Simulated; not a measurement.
# Compressing and expanding CuH5C4N2OF2 (P2_1/c) (120 atoms)

How stiff is CuH5C4N2OF2 (P2_1/c) (120 atoms)?

Main program and level: unnamed code; Kohn-Sham DFT, PBE+D4, PAW (set soft_2), plane waves.

### 1. Starting point

The cell holds 120 atoms: 8 Cu, 40 H, 32 C, 16 N, 8 O and 16 F. Its edges and angles: a = 16.132 Å, b = 7.611 Å, c = 10.307 Å, α = 90.0°, β = 115.2°, γ = 90.0°. It derives from CuH5C4N2OF2 (P2_1/c), repeated 2×1×1. CuH5C4N2OF2, space group P2_1/c, structure from the Crystallography Open Database, 2 x 1 x 1 conventional cells; every coordinate displaced by a Gaussian of 0.02 Å; bonds to H set to neutron lengths (C-H 1.089, N-H 1.015, O-H 0.983, B-H 1.19 Å) where the listed ones are shorter.

Limits known from the start: The main run has no spin polarisation, so moments on Cu can't form in it, and no Hubbard term.

### 2. Single point at the start

The forces at the start show how far the geometry lies from a minimum of this functional.

File input.yaml:

```yaml
crystal:
  lattice:
    - [16.1322, 0.0, 0.0]
    - [0.0, 7.6108, 0.0]
    - [-4.38544, 0.0, 9.32727]
  atoms:
    - { symbol: Cu, position: [0.05763, 0.09685, 0.91987] }
    - { symbol: Cu, position: [0.44491, 0.60088, 0.58185] }
    - { symbol: Cu, position: [0.442, 0.90292, 0.08183] }
    - { symbol: Cu, position: [0.05579, 0.40393, 0.42001] }
    - { symbol: H, position: [0.13709, 0.14669, 0.24864] }
    - { symbol: H, position: [0.36349, 0.65159, 0.25125] }
    - { symbol: H, position: [0.36099, 0.85325, 0.75266] }
    - { symbol: H, position: [0.13886, 0.3489, 0.74941] }
    - { symbol: H, position: [0.29356, 0.13453, 0.45244] }
    - { symbol: H, position: [0.21025, 0.63061, 0.05027] }
    - { symbol: H, position: [0.21194, 0.86065, 0.5555] }
    - { symbol: H, position: [0.28913, 0.36656, 0.94476] }
    - { symbol: H, position: [0.42209, 0.05247, 0.39422] }
    - { symbol: H, position: [0.07762, 0.55853, 0.10609] }
    - { symbol: H, position: [0.07743, 0.94415, 0.60519] }
    - { symbol: H, position: [0.42064, 0.45112, 0.89529] }
    - { symbol: H, position: [0.44296, 0.00816, 0.67365] }
    - { symbol: H, position: [0.05468, 0.51037, 0.82351] }
    - { symbol: H, position: [0.05304, 0.98663, 0.32421] }
    - { symbol: H, position: [0.44633, 0.48426, 0.1783] }
    - { symbol: H, position: [0.46164, 0.21187, 0.65979] }
    - { symbol: H, position: [0.03396, 0.71267, 0.83048] }
    - { symbol: H, position: [0.03313, 0.78555, 0.33241] }
    - { symbol: H, position: [0.46568, 0.2851, 0.17141] }
    - { symbol: C, position: [0.19782, 0.11432, 0.22778] }
    - { symbol: C, position: [0.3033, 0.60798, 0.27365] }
    - { symbol: C, position: [0.30456, 0.88983, 0.76994] }
    - { symbol: C, position: [0.19677, 0.38439, 0.72865] }
    - { symbol: C, position: [0.28161, 0.1044, 0.33741] }
    - { symbol: C, position: [0.21902, 0.60511, 0.16195] }
    - { symbol: C, position: [0.2188, 0.89748, 0.6613] }
    - { symbol: C, position: [0.28041, 0.3984, 0.8395] }
    - { symbol: C, position: [0.35544, 0.0584, 0.31177] }
    - { symbol: C, position: [0.1456, 0.55581, 0.1895] }
    - { symbol: C, position: [0.14576, 0.94286, 0.69035] }
    - { symbol: C, position: [0.35565, 0.45073, 0.81135] }
    - { symbol: C, position: [0.25442, 0.02241, 0.07495] }
    - { symbol: C, position: [0.24269, 0.52159, 0.42723] }
    - { symbol: C, position: [0.24328, 0.97786, 0.92889] }
    - { symbol: C, position: [0.25828, 0.47825, 0.57768] }
    - { symbol: "N", position: [0.18143, 0.07341, 0.09356] }
    - { symbol: "N", position: [0.31896, 0.57063, 0.40843] }
    - { symbol: "N", position: [0.31716, 0.92674, 0.90675] }
    - { symbol: "N", position: [0.18375, 0.42894, 0.59682] }
    - { symbol: "N", position: [0.34339, 0.01448, 0.1777] }
    - { symbol: "N", position: [0.15813, 0.51043, 0.32164] }
    - { symbol: "N", position: [0.15717, 0.98509, 0.8246] }
    - { symbol: "N", position: [0.34178, 0.48624, 0.673] }
    - { symbol: O, position: [0.45543, 0.12246, 0.72799] }
    - { symbol: O, position: [0.04704, 0.62069, 0.77341] }
    - { symbol: O, position: [0.04638, 0.8767, 0.27337] }
    - { symbol: O, position: [0.45252, 0.37587, 0.22454] }
    - { symbol: F, position: [0.47745, 0.13642, 0.06443] }
    - { symbol: F, position: [0.01921, 0.64015, 0.43505] }
    - { symbol: F, position: [0.01906, 0.86541, 0.93554] }
    - { symbol: F, position: [0.48031, 0.36522, 0.56478] }
    - { symbol: F, position: [0.08561, 0.33788, 0.92088] }
    - { symbol: F, position: [0.41609, 0.84017, 0.58312] }
    - { symbol: F, position: [0.41647, 0.66531, 0.07879] }
    - { symbol: F, position: [0.08394, 0.16238, 0.41236] }
    - { symbol: Cu, position: [0.55343, 0.09841, 0.91931] }
    - { symbol: Cu, position: [0.94312, 0.59644, 0.58192] }
    - { symbol: Cu, position: [0.94386, 0.90207, 0.08533] }
    - { symbol: Cu, position: [0.55725, 0.40133, 0.42048] }
    - { symbol: H, position: [0.63386, 0.14976, 0.24448] }
    - { symbol: H, position: [0.86563, 0.6478, 0.25738] }
    - { symbol: H, position: [0.86198, 0.85462, 0.75185] }
    - { symbol: H, position: [0.63899, 0.35325, 0.75003] }
    - { symbol: H, position: [0.79185, 0.13366, 0.4482] }
    - { symbol: H, position: [0.70886, 0.63044, 0.05006] }
    - { symbol: H, position: [0.7095, 0.86848, 0.55413] }
    - { symbol: H, position: [0.79136, 0.36501, 0.94854] }
    - { symbol: H, position: [0.92239, 0.0567, 0.39468] }
    - { symbol: H, position: [0.57506, 0.55219, 0.09964] }
    - { symbol: H, position: [0.57846, 0.94737, 0.60207] }
    - { symbol: H, position: [0.92611, 0.45029, 0.89818] }
    - { symbol: H, position: [0.9436, 0.01341, 0.67582] }
    - { symbol: H, position: [0.55613, 0.50829, 0.82924] }
    [... 36 atom lines left out ...]
    - { symbol: F, position: [0.52007, 0.85955, 0.93828] }
    - { symbol: F, position: [0.98162, 0.36156, 0.566] }
    - { symbol: F, position: [0.58217, 0.33917, 0.91437] }
    - { symbol: F, position: [0.91533, 0.83729, 0.58352] }
    - { symbol: F, position: [0.91476, 0.66291, 0.08005] }
    - { symbol: F, position: [0.58272, 0.16279, 0.41648] }
kpoints:
  mp_grid: { grid: [1, 2, 2] }
hamiltonian:
  xc: pbe
  dispersion: d4
scf:
  occupations: { method: fermi_dirac, width: 0.025 }
output:
  forces: true
```

On the command line:

```sh
$ dft run input.yaml --threads 4 --pin off --max-ram 8192MiB --backend cpu --events-out ev --progress --plain --runs-dir out
```

Numbers of over 12 decimals in the logs are rounded to 6 here.

Log:

```text
Engine: dft, aarch64-unknown-linux-gnu
Pseudopotentials: kind: paw
Pseudopotential: Cu, paw, valence charge 19, recommended cutoff 420 eV (normal), Cu.paw
Pseudopotential: H, paw, valence charge 1, recommended cutoff 420 eV (normal), H.paw
Pseudopotential: C, paw, valence charge 4, recommended cutoff 420 eV (normal), C.paw
Pseudopotential: N, paw, valence charge 5, recommended cutoff 420 eV (normal), N.paw
Pseudopotential: O, paw, valence charge 6, recommended cutoff 420 eV (normal), O.paw
Pseudopotential: F, paw, valence charge 7, recommended cutoff 420 eV (normal), F.paw
Functional definition: PBE
  parameter kappa = 0.804
  parameter beta = 0.066725
  exchange = pbe_x(kappa = kappa, mu = beta*pi^2/3)
  correlation = pbe_c(beta = beta)
Crystal: 120 atoms, lattice volume = 1145.192 Å³
Basis set: ecut = 420 eV, 22385 PW (Γ), exchange–correlation on 216×108×144 points (8 copies of the dense FFT grid, shifted against one another)
Bands: 400, of which v1, the nominal top of the filled ones, is band 280 counted from 1 (279 counted from 0)
Symmetry: 1 space group operations
Space group: P1 (ITA 1), of the structure as read, at distance tolerance 1.0e-4 Å
k-points: 4
Non-local potential: Cu, projectors of the file, l = 0: 3, l = 1: 2, l = 2: 3, l = 3: 1
Non-local potential: H, projectors of the file, l = 0: 2, l = 1: 1
Non-local potential: C, projectors of the file, l = 0: 2, l = 1: 2, l = 2: 1
Non-local potential: N, projectors of the file, l = 0: 2, l = 1: 2, l = 2: 1
Non-local potential: O, projectors of the file, l = 0: 2, l = 1: 2, l = 2: 1
Non-local potential: F, projectors of the file, l = 0: 2, l = 1: 2, l = 2: 1
PAW form: soft (Blöchl's): semilocal exchange-correlation on the pseudo side does not see the compensation charge
PAW one-centre angular grid: Cu, 590 points (default); XC on 64 Gauss nodes
PAW one-centre angular grid: H, 110 points (default); XC on 64 Gauss nodes
PAW one-centre angular grid: C, 110 points (default); XC on 64 Gauss nodes
PAW one-centre angular grid: N, 110 points (default); XC on 64 Gauss nodes
PAW one-centre angular grid: O, 110 points (default); XC on 64 Gauss nodes
PAW one-centre angular grid: F, 110 points (default); XC on 64 Gauss nodes
Initial density: superposition of atomic densities (neutral atoms: chi_scale 0, normalization atom), corrected by the library's trained network
Initial wavefunctions: pseudopotential atomic-orbital guess
Functional: x = pbe(κ = 0.804, μ = 0.219515), c = pbe(β = 0.066725)
SCF iter   1: F=—  HF=-85285.157531 eV  |F-HF|=—  |Δ(HF+E_count)|=         —  Δρ=1.40e-2  dr2=2.54e0  ethr=1.77e-3  ⟨swp⟩=5.0  Hψ=6015  notcnv=0  defer=409
preconditioner: auto → LDOS  [metal: Δε(μ)=0.006 eV  Ē_g=15.486 eV  σ=0.025 eV  W_gap=0.06  n_scr=266 (ndim 8)  ℏωp=24.4 eV  f_vac=0.163  D(μ)=57.87/eV (n_scr^D=540)  β→1.0]
SCF iter   2: F=—  HF=-85284.930654 eV  |F-HF|=—  |Δ(HF+E_count)|=   2.27e-1  Δρ=1.30e-2  dr2=1.74e0  ethr=4.54e-4  ⟨swp⟩=2.0  Hψ=1860  notcnv=0  defer=444
SCF iter   3: F=—  HF=-85284.935343 eV  |F-HF|=—  |Δ(HF+E_count)|=   4.69e-3  Δρ=7.68e-3  dr2=5.50e-1  ethr=3.11e-4  ⟨swp⟩=2.0  Hψ=1176  notcnv=0  defer=444
SCF iter   4: F=—  HF=-85284.897507 eV  |F-HF|=—  |Δ(HF+E_count)|=   3.78e-2  Δρ=5.62e-3  dr2=3.52e-1  ethr=9.82e-5  ⟨swp⟩=2.0  Hψ=1174  notcnv=0  defer=444
SCF iter   5: F=—  HF=-85284.877391 eV  |F-HF|=—  |Δ(HF+E_count)|=   2.01e-2  Δρ=4.63e-3  dr2=2.11e-1  ethr=6.28e-5  ⟨swp⟩=1.0  Hψ=1156  notcnv=0  defer=444
SCF iter   6: F=—  HF=-85284.863041 eV  |F-HF|=—  |Δ(HF+E_count)|=   1.43e-2  Δρ=3.71e-3  dr2=1.26e-1  ethr=3.77e-5  ⟨swp⟩=1.5  Hψ=1673  notcnv=0  defer=444
SCF iter   7: F=—  HF=-85284.855611 eV  |F-HF|=—  |Δ(HF+E_count)|=   7.43e-3  Δρ=2.58e-3  dr2=5.97e-2  ethr=2.26e-5  ⟨swp⟩=2.0  Hψ=1526  notcnv=0  defer=444
SCF iter   8: F=—  HF=-85284.855017 eV  |F-HF|=—  |Δ(HF+E_count)|=   5.94e-4  Δρ=2.04e-3  dr2=3.45e-2  ethr=1.07e-5  ⟨swp⟩=1.2  Hψ=1215  notcnv=0  defer=444
SCF iter   9: F=—  HF=-85284.852875 eV  |F-HF|=—  |Δ(HF+E_count)|=   2.14e-3  Δρ=1.34e-3  dr2=1.79e-2  ethr=6.16e-6  ⟨swp⟩=1.5  Hψ=1229  notcnv=0  defer=444
SCF iter  10: F=—  HF=-85284.852375 eV  |F-HF|=—  |Δ(HF+E_count)|=   5.00e-4  Δρ=1.04e-3  dr2=1.01e-2  ethr=3.19e-6  ⟨swp⟩=1.2  Hψ=1157  notcnv=0  defer=444
[...]
SCF iter  17: F=—  HF=-85284.851616 eV  |F-HF|=—  |Δ(HF+E_count)|=   4.67e-4  Δρ=6.38e-5  dr2=4.07e-5  ethr=6.52e-9  ⟨swp⟩=2.2  Hψ=1784  notcnv=0  defer=444
SCF iter  18: F=—  HF=-85284.851614 eV  |F-HF|=—  |Δ(HF+E_count)|=   1.45e-6  Δρ=2.71e-5  dr2=7.66e-6  ethr=6.52e-9  ⟨swp⟩=1.0  Hψ=1156  notcnv=0  defer=444
SCF iter  19: F=—  HF=-85284.851614 eV  |F-HF|=—  |Δ(HF+E_count)|=   7.49e-8  Δρ=2.19e-5  dr2=4.50e-6  ethr=1.37e-9  ⟨swp⟩=1.2  Hψ=1157  notcnv=0  defer=444
SCF iter  20: F=—  HF=-85284.851614 eV  |F-HF|=—  |Δ(HF+E_count)|=   1.90e-7  Δρ=1.28e-5  dr2=1.66e-6  ethr=8.04e-10  ⟨swp⟩=1.0  Hψ=1156  notcnv=0  defer=444
SCF iter  21: F=—  HF=-85284.851614 eV  |F-HF|=—  |Δ(HF+E_count)|=   2.33e-8  Δρ=1.18e-5  dr2=1.41e-6  ethr=2.96e-10  ⟨swp⟩=1.8  Hψ=1168  notcnv=0  defer=444
SCF iter  22: F=—  HF=-85284.851614 eV  |F-HF|=—  |Δ(HF+E_count)|=   5.64e-8  Δρ=9.36e-6  dr2=8.93e-7  ethr=2.52e-10  ⟨swp⟩=1.0  Hψ=1156  notcnv=0  defer=444
SCF iter  23: F=—  HF=-85284.851614 eV  |F-HF|=—  |Δ(HF+E_count)|=   1.20e-8  Δρ=8.71e-6  dr2=7.28e-7  ethr=1.60e-10  ⟨swp⟩=1.0  Hψ=1156  notcnv=0  defer=444
SCF iter  24: F=—  HF=-85284.851614 eV  |F-HF|=—  |Δ(HF+E_count)|=   4.44e-8  Δρ=4.90e-6  dr2=2.39e-7  ethr=1.30e-10  ⟨swp⟩=1.0  Hψ=1156  notcnv=0  defer=444
SCF iter  25: F=—  HF=-85284.851614 eV  |F-HF|=—  |Δ(HF+E_count)|=   1.14e-8  Δρ=3.52e-6  dr2=1.19e-7  ethr=4.27e-11  ⟨swp⟩=1.0  Hψ=1156  notcnv=0  defer=444
SCF iter  26: F=-85284.851614 eV  HF=-85284.851614 eV  |F-HF|=2.62e-8  |Δ(HF+E_count)|=  5.82e-11  Δρ=1.88e-6  dr2=3.33e-8  ethr=1.79e-11  ⟨swp⟩=3.0  Hψ=3833  notcnv=0
SCF 1 converged in 26 iterations: F = -85284.851614 eV  dr2 = 3.33e-8
  greatest PAW one-centre occupation: 1.000 electrons in one spin orbital (limit 2), on the Cu atom at site 3 (counted from 0), in its partial waves of l = 0
SCF converged after 26 iterations
Free energy (F): -85284.851614 eV
Harris-Foulkes:  -85284.851614 eV  (|F-HF|=2.62e-8)
Internal energy: -85284.727580 eV  (E = F + TS)
E sigma→0 (E₀):  -85284.789597 eV
Entropy (-TS):   -0.124033 eV (-1.034 meV/atom)
Fermi energy:    3.603032 eV
--- Per-component energies (eV) ---
  E_band       = -7129.066876
  E_kinetic    = 12614.431082
  E_local      = -86114.291719  (includes V_loc(G=0)·N_el)
  E_nonlocal   = 6394.686269
  E_hartree    = 36162.561409
  E_xc         = -5395.991465
  E_vxc        = -6839.932917  (∫ρ·V_xc dr)
  E_paw        = -23020.383597  (= ΣΔE_a)
  E_vpaw       = -5509.089585  (= ΣTr[D̂ρ^β])
  E_aug_tail   = 0.006019  (compensation charges beyond the density's cutoff)
  E_ewald      = -25914.750071
  E_disp       = -10.995507  (pairwise vdW)
  E_smearing   = -0.124033  (= −TS)
  E_closure    = 0.000000  (closes the sum)
  Σ components = -85284.851614   (vs F -85284.851614, Δ=0.00e0)
--- Forces (eV/Å), atoms counted from 1 ---
  atom   1  Cu     0.02301580     0.26549943    -0.04108415
  atom   2  Cu    -0.43395259    -0.01226005    -0.32491833
  atom   3  Cu    -0.19748770    -0.03810798    -0.25660907
  atom   4  Cu     0.50031924    -0.30102637     0.15651208
  atom   5  H      0.78241761     0.00877792    -0.25552346
  atom   6  H     -1.21639569    -0.53104821     0.54579383
  atom   7  H      1.91689772    -0.50957491    -0.06312307
  atom   8  H     -0.41508663    -0.25784274    -0.27576556
  atom   9  H      0.26116640    -0.27457739    -1.46849284
  atom  10  H     -0.32002571    -0.00300839     0.82760851
  atom  11  H     -0.27558132     0.16143909    -0.28532746
  atom  12  H     -0.13494283    -0.12350131     0.98822269
  atom  13  H      1.06716971    -0.04075859     0.95539349
  atom  14  H     -0.65949288    -0.17692647    -0.42235990
[...]
atom 119  F     -0.06628889    -0.45142050     0.11591737
  atom 120  F      0.14401344    -0.75318832    -0.02388093
  max |Σ_I F_I| component: 3.30e-5 eV/Å
```

It took 72 s on 4 threads of Arm Neoverse V2, shared host; peak memory 6.1 GiB; 4.7 min of CPU time.

Reading the cycles: dr2 is the Hartree energy of the density residual (eV), the measure of convergence; HF is the Harris–Foulkes estimate of the energy, which meets the free energy F at convergence.

The program notes that it cut back its work space to fit the memory limit.

The r.m.s. force at the start is 0.93 eV/Å.

### 3. Cell and atoms relaxed

The cell is relaxed with the atoms, since the starting lattice needn't suit this functional.

File input.yaml:

```yaml
crystal:
  lattice:
    - [16.1322, 0.0, 0.0]
    - [0.0, 7.6108, 0.0]
    - [-4.38544, 0.0, 9.32727]
  atoms:
    [... the 120 atom lines of step 2 ...]
kpoints:
  mp_grid: { grid: [1, 2, 2] }
hamiltonian:
  xc: pbe
  dispersion: d4
scf:
  occupations: { method: fermi_dirac, width: 0.025 }
output:
  forces: true
relax:
  f_tol: 0.05
  max_steps: 150
  cell: {}
```

Log:

```text
[...]
Crystal: 120 atoms, lattice volume = 1145.192 Å³
Basis set: ecut = 420 eV, 22385 PW (Γ), exchange–correlation on 216×108×144 points (8 copies of the dense FFT grid, shifted against one another)
Bands: 400, of which v1, the nominal top of the filled ones, is band 280 counted from 1 (279 counted from 0)
Symmetry: 1 space group operations
[...]
k-points: 4
[...]
SCF iter   1: F=—  HF=-85285.157531 eV  |F-HF|=—  |Δ(HF+E_count)|=         —  Δρ=1.40e-2  dr2=2.54e0  ethr=1.77e-3  ⟨swp⟩=5.0  Hψ=6015  notcnv=0  defer=409
[...]
SCF iter  25: F=—  HF=-85284.851614 eV  |F-HF|=—  |Δ(HF+E_count)|=   1.16e-8  Δρ=3.49e-6  dr2=1.17e-7  ethr=4.24e-11  ⟨swp⟩=1.0  Hψ=1156  notcnv=0  defer=444
SCF iter  26: F=-85284.851614 eV  HF=-85284.851614 eV  |F-HF|=2.74e-8  |Δ(HF+E_count)|=  2.76e-10  Δρ=1.92e-6  dr2=3.46e-8  ethr=1.79e-11  ⟨swp⟩=3.0  Hψ=3833  notcnv=0
SCF 1 converged in 26 iterations: F = -85284.851614 eV  dr2 = 3.46e-8
[...]
relax step   1: F+E_penalty+E_count = -85284.85161377 eV  Δ(F+E_penalty+E_count) = +0.000e0 eV  max|allowed force component| = 3.347e0 eV/Å  Δτ_max = 0.0000 Å  P = +2.075 GPa  Ω = 1145.192 Å³  (26 SCF iters, dr2 threshold 1.00e-7 eV, accepted)
[... from here on, the SCF cycles and remarks between the steps are left out ...]
relax step   2: F+E_penalty+E_count = -85286.74347842 eV  Δ(F+E_penalty+E_count) = -1.892e0 eV  max|allowed force component| = 1.366e0 eV/Å  Δτ_max = 0.0830 Å  P = +0.382 GPa  Ω = 1151.021 Å³  energy of the carried Pulay correction = -2.284e-2 eV  (19 SCF iters, dr2 threshold 1.20e-5 eV, accepted)
relax step   3: F+E_penalty+E_count = -85287.29890357 eV  Δ(F+E_penalty+E_count) = -5.554e-1 eV  max|allowed force component| = 4.888e-1 eV/Å  Δτ_max = 0.2000 Å  P = -0.067 GPa  Ω = 1151.541 Å³  energy of the carried Pulay correction = -2.487e-2 eV  (20 SCF iters, dr2 threshold 1.20e-5 eV, accepted)
relax step   4: F+E_penalty+E_count = -85287.45962100 eV  Δ(F+E_penalty+E_count) = -1.607e-1 eV  max|allowed force component| = 2.286e-1 eV/Å  Δτ_max = 0.1951 Å  P = -0.103 GPa  Ω = 1145.443 Å³  energy of the carried Pulay correction = -9.862e-4 eV  (16 SCF iters, dr2 threshold 1.20e-5 eV, accepted)
relax step   5: F+E_penalty+E_count = -85287.37596351 eV  Δ(F+E_penalty+E_count) = +8.366e-2 eV  max|allowed force component| = 7.336e-1 eV/Å  Δτ_max = 0.1359 Å  P = -0.005 GPa  Ω = 1147.350 Å³  energy of the carried Pulay correction = -8.468e-3 eV  (15 SCF iters, dr2 threshold 3.27e-6 eV, rejected (line search))
relax step   6: F+E_penalty+E_count = -85287.53667831 eV  Δ(F+E_penalty+E_count) = -7.706e-2 eV  max|allowed force component| = 6.631e-2 eV/Å  Δτ_max = 0.0679 Å  P = +0.017 GPa  Ω = 1143.109 Å³  energy of the carried Pulay correction = +8.191e-3 eV  (27 SCF iters, accepted)
relax step   7: F+E_penalty+E_count = -85287.54116404 eV  Δ(F+E_penalty+E_count) = -4.486e-3 eV  max|allowed force component| = 1.937e-2 eV/Å  Δτ_max = 0.0402 Å  P = +0.013 GPa  Ω = 1143.398 Å³  energy of the carried Pulay correction = +7.054e-3 eV  (18 SCF iters, dr2 threshold 2.75e-7 eV, accepted)
relax step   8: F+E_penalty+E_count = -85287.53856023 eV  Δ(F+E_penalty+E_count) = +2.604e-3 eV  max|allowed force component| = 1.939e-2 eV/Å  Δτ_max = 0.0000 Å  P = +0.011 GPa  Ω = 1143.398 Å³  stress off target by 1.12e-1 GPa  SCF on the basis re-selected at this cell (its energy is not comparable with the rows above)  (13 SCF iters)
relax step   9: F+E_penalty+E_count = -85287.53836344 eV  Δ(F+E_penalty+E_count) = +1.968e-4 eV  max|allowed force component| = 1.469e-2 eV/Å  Δτ_max = 0.0126 Å  P = -0.002 GPa  Ω = 1144.081 Å³  energy of the carried Pulay correction = -2.471e-3 eV  (14 SCF iters, dr2 threshold 3.12e-8 eV, accepted)
relax step  10: F+E_penalty+E_count = -85287.54202589 eV  Δ(F+E_penalty+E_count) = -3.662e-3 eV  max|allowed force component| = 1.469e-2 eV/Å  Δτ_max = 0.0000 Å  P = +0.001 GPa  Ω = 1144.081 Å³  stress off target by 2.19e-2 GPa  SCF on the basis re-selected at this cell (its energy is not comparable with the rows above)  (11 SCF iters)
basis re-selected at this cell: Δ(F+E_penalty+E_count) = -3.662e-3 eV, ΔP = +0.003 GPa vs the last step (what re-selecting the basis moved, of the pressure what is left beyond the Pulay correction that the steps carried, after the strain that the cell walked since its last selection, [...]
SCF converged after 11 iterations
Free energy (F): -85287.542026 eV
[...]
Internal energy: -85287.432505 eV  (E = F + TS)
E sigma→0 (E₀):  -85287.487266 eV
Entropy (-TS):   -0.109521 eV (-0.913 meV/atom)
Fermi energy:    3.516309 eV
[...]
Σ components = -85287.542026   (vs F -85287.542026, Δ=0.00e0)
--- Forces (eV/Å), atoms counted from 1 ---
  atom   1  Cu     0.00416140    -0.00555197    -0.00191917
  atom   2  Cu    -0.00531413    -0.00418450     0.00206476
  atom   3  Cu    -0.00211340     0.00525453     0.00199062
  atom   4  Cu     0.00374415     0.00380404    -0.00370319
[...]
atom 120  F      0.00133213     0.00026154     0.00285657
  max |Σ_I F_I| component: 1.76e-5 eV/Å
--- Stress (GPa, compression-positive) ---
        0.012083      -0.000344      -0.002513
       -0.000344      -0.021906      -0.000409
       -0.002520      -0.000409       0.012776
  P = ⅓ Tr σ = 0.0010 GPa (0.010 kbar)
--- Relaxed structure (8 steps of the walk, 7 accepted, 2 SCFs on fresh bases) ---
  F+E_penalty+E_count = -85287.54202589 eV   max|allowed force component| = 1.469e-2 eV/Å   (the final SCF, on the basis selected at the relaxed cell)
  cell:  # Å, volume = 1144.0808 Å³
    - [16.219330, -0.000206805, -0.207380]
    - [-9.756571300862139e-5, 7.557768, 0.000335327]
    - [-4.529028, 0.000467172, 9.391100]
  atoms:
    - { symbol: Cu, position: [0.060313, 0.097407, 0.914536] }
    - { symbol: Cu, position: [0.439530, 0.598773, 0.585401] }
    - { symbol: Cu, position: [0.439706, 0.902707, 0.085575] }
    - { symbol: Cu, position: [0.060320, 0.401968, 0.414640] }
[...]
- { symbol: F, position: [0.589524, 0.151269, 0.419096] }
```

Run time: 12 min. Hardware: 4 threads; peak memory 5.1 GiB.

The relaxation converged after 8 steps, with a largest force component of 0.015 eV/Å.

(Part 1 of 3 ends here.)

[Logs are printed without paths, hosts, clocks, repeated set-up lines and the standing remarks that a program may print on its own settings, such as how far it seeks lower states.]

[Hosts, paths, dates, database ids (printed as entryN), source tags and the programs' standing remarks are cut or masked in the printed files.]
